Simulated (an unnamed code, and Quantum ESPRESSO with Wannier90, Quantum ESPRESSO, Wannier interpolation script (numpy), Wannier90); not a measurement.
# 2H MnSeTe monolayer in the unnamed code and in Quantum ESPRESSO with Wannier90

The same cell of 2H MnSeTe monolayer goes through two programs. Which numbers are robust?

Main program and level: unnamed code, and Quantum ESPRESSO with Wannier90; PBE, plane waves, spinors with spin–orbit coupling; Wannier interpolation.

**1. The structure**

The cell holds 3 atoms: 1 Mn, 1 Se and 1 Te. Cell: a = 3.414 Å, b = 3.414 Å, c = 16.470 Å, α = 90.0°, β = 90.0°, γ = 120.0°. own sheet built from covalent radii, 13 A of vacuum; start for a relaxation. Vacuum lies along c.

 

**2. Coarse relaxation**

The built sheet is only a guess, so atoms and in-plane cell are relaxed first, cheaply: no spin–orbit coupling and a coarse mesh. The height of the cell is held.

Contents of input.yaml:

```yaml
crystal:
  lattice:
    - [3.41432, 0.0, 0.0]
    - [-1.70716, 2.956888, 0.0]
    - [0.0, 0.0, 16.47]
  atoms:
    - { symbol: Mn, position: [0.0, 0.0, 0.50541175], spin: 4.0 }
    - { symbol: Se, position: [0.33333333, 0.66666667, 0.60249352] }
    - { symbol: Te, position: [0.33333333, 0.66666667, 0.39209473] }
magnetization:
  spin_polarized: true
kpoints:
  mp_grid: { grid: [6, 6, 1] }
scf:
  occupations: { method: fermi_dirac, width: 0.05 }
  max_iter: 100
  lower_state_search: "off"
hamiltonian:
  xc: pbe
  pseudopotentials: { kind: paw, paw: { folder: soft_1 } }
relax:
  adjacent_minimum: "off"
  f_tol: 0.05
  max_steps: 40
  cell: { fix: [c, alpha, beta] }
```

Command:

```
> dft run input.yaml --threads 4 --pin off --max-ram 10240MiB --backend cpu --events-out ev --progress --plain --runs-dir out
```

Numbers of over 12 decimals in the logs are rounded to 6 here.

The program printed:

```text
Engine: dft, x86_64-unknown-linux-gnu
Pseudopotentials: kind: paw
Pseudopotential: Mn, paw, valence charge 15, recommended cutoff 420 eV (normal), soft_1/Mn.paw
Pseudopotential: Se, paw, valence charge 16, recommended cutoff 420 eV (normal), soft_1/Se.paw
Pseudopotential: Te, paw, valence charge 16, recommended cutoff 420 eV (normal), soft_1/Te.paw
[...]
cell:  # Å, volume = 181.1309 Å³
    - [3.563561, 0, 0]
    - [-1.781780, 3.086134, 0]
    - [0, 0, 16.47]
  atoms:
    - { symbol: Mn, position: [3.7987249930053717e-17, 3.289549685743081e-17, 0.506996] }
    - { symbol: Se, position: [0.333333, 0.666667, 0.592034] }
    - { symbol: Te, position: [0.333333, 0.666667, 0.400970] }
[key lines of the parts left out:]
SCF converged after 11 iterations
Magnetization: 2.7226 μB (24.8613 up, 22.1387 down)
Free energy (F): -16348.645056 eV
Fermi energy:    1.154985 eV
P = ⅓ Tr σ = 0.0042 GPa (0.042 kbar)
```

Wall time 6.7 s (4 threads of Intel Xeon 6975P-C (Granite Rapids), shared host); peak memory 0.57 GiB.

Step by step:

```csv
step,energy less that of the first step (eV),largest force component (eV/Å),pressure (GPa),volume (Å³)
1,0.0000,1.0897,-0.59,166.28
2,-0.1554,0.4870,0.70,177.51
3,-0.1745,0.0878,0.26,177.50
4,-0.1782,0.0158,0.06,179.94
5,-0.1785,0.0151,-0.01,181.13
6*,-0.1819,0.0146,0.00,181.13
```

Relaxation steps marked * repeat the geometry before them on a plane-wave basis chosen anew for their cell, so energy and pressure can jump there.

Forces are held to the 6 operations that the run works with; a distortion that breaks them can't arise in this run.

```csv
cell as run,before,after,change
a (Å),3.414,3.564,+4.4 %
b (Å),3.414,3.564,+4.4 %
```

The atoms that moved most (Å, along periodic axes as changes of fractional coordinates times the final cell, across vacuum about the mean position):

```csv
atom,dx,dy,dz,length
Se2,0.000,0.000,-0.172,0.172
Te3,0.000,0.000,0.146,0.146
Mn1,0.000,0.000,0.026,0.026
```

Final coordinates:

```
Mn Se Te
1.0
     3.56356    0.00000    0.00000
    -1.78178    3.08613    0.00000
     0.00000    0.00000   16.47000
Mn Se Te
1 1 1
Direct
  0.00000 0.00000 0.50700
  0.33333 0.66667 0.59203
  0.33333 0.66667 0.40097
```

**3. Relaxation**

A finer mesh and a tighter force limit carry the relaxation on; a new start also renews the basis for the changed cell.

input.yaml, the sections that differ from step 2:

```yaml
crystal:
  lattice:
    - [3.5635609301, 0.0, 0.0]
    - [-1.781780465, 3.0861342934, 0.0]
    - [0.0, 0.0, 16.47]
  atoms:
    - { symbol: Mn, position: [0.0, 0.0, 0.5069961883], spin: 4.0 }
    - { symbol: Se, position: [0.3333333333, 0.6666666667, 0.5920340468] }
    - { symbol: Te, position: [0.3333333333, 0.6666666667, 0.4009697649] }
kpoints:
  mp_grid: { grid: [8, 8, 1] }
relax:
  adjacent_minimum: "off"
  f_tol: 0.01
  max_steps: 60
  cell: { fix: [c, alpha, beta] }
# magnetization, scf, hamiltonian: as in step 2
```

The program printed:

```text
[...]
Crystal: 3 atoms, lattice volume = 181.131 Å³
Basis set: ecut = 420 eV, 3469 PW (Γ), exchange–correlation on 48×48×240 points (8 copies of the dense FFT grid, shifted against one another)
Bands: 31, of which v1, the nominal top of the filled ones, is band 24 counted from 1 (23 counted from 0)
Symmetry: 6 space group operations
[...]
--- Relaxed structure (11 steps of the walk, 11 accepted, 1 SCFs on fresh bases) ---
[...]
cell:  # Å, volume = 174.7583 Å³
    - [3.500312, -2.8355061933364768e-11, 0]
    - [-1.750156, 3.031359, 0]
    - [0, 0, 16.47]
  atoms:
    - { symbol: Mn, position: [0, -2.8783559898885975e-17, 0.507272] }
    - { symbol: Se, position: [0.333333, 0.666667, 0.592003] }
    - { symbol: Te, position: [0.333333, 0.666667, 0.400725] }
[key lines of the parts left out:]
SCF converged after 9 iterations
Magnetization: 2.2236 μB (24.6118 up, 22.3882 down)
Free energy (F): -16348.638662 eV
Fermi energy:    1.384544 eV
P = ⅓ Tr σ = -0.0050 GPa (-0.050 kbar)
```

Wall time 16 s (4 threads); peak memory 0.57 GiB; 57 s of CPU time.

The steps of the relaxation:

```csv
step,energy less that of the first step (eV),largest force component (eV/Å),pressure (GPa),volume (Å³)
1,0.0000,0.0814,0.00,181.13
2,-0.0014,0.0294,-0.10,180.08
3,-0.0020,0.0273,-0.10,179.39
4,-0.0028,0.0339,-0.12,178.51
5,-0.0037,0.0469,-0.14,177.62
6,-0.0050,0.0668,-0.18,176.75
7,-0.0067,0.0809,-0.19,175.92
8,-0.0083,0.0432,-0.10,175.27
9,-0.0086,0.0361,0.08,174.22
10,-0.0087,0.0203,0.00,174.51
11,-0.0087,0.0034,0.00,174.76
12*,-0.0075,0.0039,0.00,174.76
```

Relaxation steps marked * repeat the geometry before them on a plane-wave basis chosen anew for their cell, so energy and pressure can jump there.

Forces are held to the 6 operations that the run works with; a distortion that breaks them can't arise in this run.

```csv
cell as run,before,after,change
a (Å),3.564,3.500,-1.8 %
b (Å),3.564,3.500,-1.8 %
```

Final coordinates:

```xyz
3
Lattice="3.5003 0.0000 0.0000 -1.7502 3.0314 0.0000 0.0000 0.0000 16.4700" Properties=species:S:1:pos:R:3
Mn    0.0000    0.0000    8.3548
Se    0.0000    2.0209    9.7503
Te    0.0000    2.0209    6.5999
```

The net moment goes from 2.72 to 2.22 μB between the two meshes, so the state isn't converged in the mesh.

The relaxations use PAW potentials, the runs below norm-conserving ones.

**4. The state with spin–orbit coupling, the unnamed code**

Without spin–orbit coupling the anomalous Hall conductivity of a collinear magnet vanishes, so the run uses two-component states. It also sets the energy scale for the windows of the Wannier step. With the coupling on, the direction of the moments lowers the symmetry and decides which components may be finite. A path through the zone is solved too, as a test for the model.

Starting order: parallel moments, majority spin along (0.00, 0.00, 1.00).

Contents of input.yaml:

```yaml
crystal:
  lattice:
    - [3.5003124178, 0.0, 0.0]
    - [-1.7501562089, 3.031359475, 0.0]
    - [0.0, 0.0, 16.47]
  atoms:
    - { symbol: Mn, position: [0.0, 0.0, 0.5072720541], spin: 4.0, spin_axis: [0.0, 0.0, 1.0] }
    - { symbol: Se, position: [0.3333333333, 0.6666666667, 0.5920029232] }
    - { symbol: Te, position: [0.3333333333, 0.6666666667, 0.4007250227] }
kpoints:
  mp_grid: { grid: [7, 7, 1] }
  band_path:
    path:
      - [0.0, 0.0, 0.0]
      - [0.5, 0.0, 0.0]
      - [0.3333333333, 0.3333333333, 0.0]
      - [0.0, 0.0, 0.0]
    npoints: 15
scf:
  occupations: { method: fermi_dirac, width: 0.05 }
  n_extra_bands: 11
  max_iter: 120
  lower_state_search: "off"
hamiltonian:
  xc: pbe
  pseudopotentials: { kind: nc_fr }
magnetization:
  noncollinear: true
  spin_orbit: true
basis:
  ecutwfc: 1040.0
output:
  write_bands: true
  eigenvalues: true
checkpoint:
  write: ck
```

The program printed:

```text
Warning: basis.ecutwfc = 1040 eV is below the records' recommended 1306.14654 eV, and the density's cutoff is lower with it unless basis.ecutrho_ratio is high enough to keep the records' density cutoff: compare with a run at a higher cutoff
[...]
Crystal: 3 atoms, lattice volume = 174.758 Å³
Basis set: ecut = 1040 eV, 13221 PW (Γ)
[...]
k-point 0: bands = [... 43 lower, 0.7940, 0.9836, 2.3352, 2.5669, 2.8113, 3.3573, 3.5282, 3.8061, ... 7 higher]
  k-point 1: bands = [... 43 lower, 0.4300, 0.7392, 1.6689, 2.1744, 2.2093, 2.3669, 3.0285, 3.4729, ... 7 higher]
  k-point 2: bands = [... 43 lower, 0.0357, 0.4044, 0.4628, 1.4584, 1.6929, 1.8527, 2.8156, 3.1226, ... 7 higher]
  k-point 11: bands = [... 43 lower, -0.8010, -0.5392, 0.2286, 0.5413, 1.4083, 1.9539, 2.7018, 2.9071, ... 7 higher]
[key lines of the parts left out:]
SCF converged after 17 iterations
Magnetization: |M| = 2.7546 μB,  M = (+0.0000, +0.0000, +2.7546) μB
Free energy (F): -9112.292548 eV
Fermi energy:    1.566856 eV
```

Wall time 55 s (4 threads); peak memory 2.8 GiB; 3.5 min of CPU time.

This step gave:

```yaml
fermi_energy: 1.567 eV
magnetization: 2.755 μB
```

The run ends ferromagnetic, in the typed pattern.

The cutoff lies under the one recommended for these potentials, to save time; total energies need not be converged at it.

**5. Topological invariants**

The run restarts from the converged density, follows the filled states over planes of the zone, and reads parities where the symmetry of the state allows it.

input.yaml, the sections that differ from step 4:

```yaml
kpoints:
  mp_grid: { grid: [7, 7, 1] }
checkpoint:
  read: ck
output:
  topological_invariants: true
# crystal, scf, hamiltonian, magnetization, basis: as in step 4
```

The program printed:

```text
[...]
Crystal: 3 atoms, lattice volume = 174.758 Å³
Basis set: ecut = 1040 eV, 13221 PW (Γ)
Bands: 58, of which v1, the nominal top of the filled ones, is band 47 counted from 1 (46 counted from 0)
Symmetry: 3 space group operations + 3 with time reversal
[...]
k-points: 12 of 49 (time reversal used)
[...]
smallest direct gap kept (no minimum is searched for): 0.0154 eV, known to 6.8e-3 eV, at k = (0.0982, 0.1607, 0.0000) in reciprocal vectors
  plane       C
  k3 = 0      –   in a cell that reaches it, or an image of one, bands 47 and 48 are not found separated: smallest gap kept 0.0154 eV, known to 6.8e-3 eV, at k = (0.0982, 0.1607, 0.0000) in reciprocal vectors
[key lines of the parts left out:]
Converged-ψ floor refinement (derivative, response, wavefunction or occupation consumer): ⟨swp⟩=9.8  Hψ=2983  notcnv=0
SCF converged after 3 iterations
Magnetization: |M| = 2.7546 μB,  M = (+0.0000, +0.0000, +2.7546) μB
Free energy (F): -9112.292548 eV
Fermi energy:    1.566792 eV
```

Elapsed: 71 s, on 4 threads; peak memory 2.9 GiB; 4.3 min of CPU time.

Planes of the zone:

```csv
normal,place,result
b3,centre,bands touch or are unresolved
```

The lowest 47 bands and the next ones touch, or come too close for this mesh to tell, so no index of the whole zone is read.

**6. The Wannier set**

Hall sums need up to millions of k-points, far too many to solve directly. Wannier functions carry the Hamiltonian from a coarse mesh to any point. States in the frozen window are kept exactly on the mesh, and the wide outer window gives the s and p orbitals states to project on.

Trial orbitals: Mn 4s, Mn 3d, Se 4s, Se 4p, Te 5s and Te 5p (28 spinor functions). The windows are counted from the Fermi energy of the run before: outer to 10.2 eV above it, frozen to 3.0 eV.

input.yaml: that of step 5 with these lines changed.

```diff
@@ -26,3 +26,14 @@
   read: ck
+  post_process_only: true
 output:
-  topological_invariants: true
+  wannier:
+    kmesh: [5, 5, 1]
+    projections:
+      - { species: Mn, l: s, shell: 4 }
+      - { species: Mn, l: d, shell: 3 }
+      - { species: Se, l: s, shell: 4 }
+      - { species: Se, l: p, shell: 4 }
+      - { species: Te, l: s, shell: 5 }
+      - { species: Te, l: p, shell: 5 }
+    seedname: w
+    disentanglement: { window: [-12.86, 11.79], frozen_window: [-12.86, 4.57] }
```

The program printed:

```text
[...]
Crystal: 3 atoms, lattice volume = 174.758 Å³
Basis set: ecut = 1040 eV, 13221 PW (Γ)
Bands: 58, of which v1, the nominal top of the filled ones, is band 47 counted from 1 (46 counted from 0)
Symmetry: 3 space group operations + 3 with time reversal
[...]
k-points: 12 of 49 (time reversal used)
Projection manifold: j_resolved (fully-relativistic pseudo-atomic orbitals)
[...]
--- Band table (eV; the first three rows and the last of 12) ---
  k-point 0: bands = [... 43 lower, 0.7940, 0.9836, 2.3352, 2.5669, 2.8113, 3.3573, 3.5282, 3.8061, ... 7 higher]
  k-point 1: bands = [... 43 lower, 0.4300, 0.7392, 1.6689, 2.1744, 2.2093, 2.3669, 3.0285, 3.4729, ... 7 higher]
  k-point 2: bands = [... 43 lower, 0.0357, 0.4044, 0.4628, 1.4584, 1.6929, 1.8527, 2.8156, 3.1226, ... 7 higher]
  k-point 11: bands = [... 43 lower, -0.8010, -0.5392, 0.2286, 0.5413, 1.4083, 1.9539, 2.7018, 2.9071, ... 7 higher]
[key lines of the parts left out:]
Magnetization: |M| = 2.7546 μB,  M = (+0.0000, +0.0000, +2.7546) μB
Free energy (F): -9112.292548 eV
Fermi energy:    1.566856 eV
```

Elapsed: 44 s, on 4 threads; peak memory 2.2 GiB; 2.8 min of CPU time.

The run warns that some states missed the solver's threshold; the test on the path below shows whether that reached the model.

The run wrote the overlaps, projections and energies for the next step.

(Part 1 of 3 ends here.)

[Logs and program files are shortened in this print: banners, set-up blocks, solver, clock and traceback lines can be left out without a mark of their own.]

[Logs are printed without paths, hosts, clocks, repeated set-up lines and the standing remarks that a program may print on its own settings, such as how far it seeks lower states.]

[Hosts, paths, dates, database ids (printed as entryN), source tags and the programs' standing remarks are cut or masked in the printed files.]

[Where a cell is said to come from a database of computed structures, the database is the Materials Project.]

[Lattice constants of own cells that a recipe calls measured were typed without a cited source.]

[This study's Quantum ESPRESSO runs used version 7.5.]
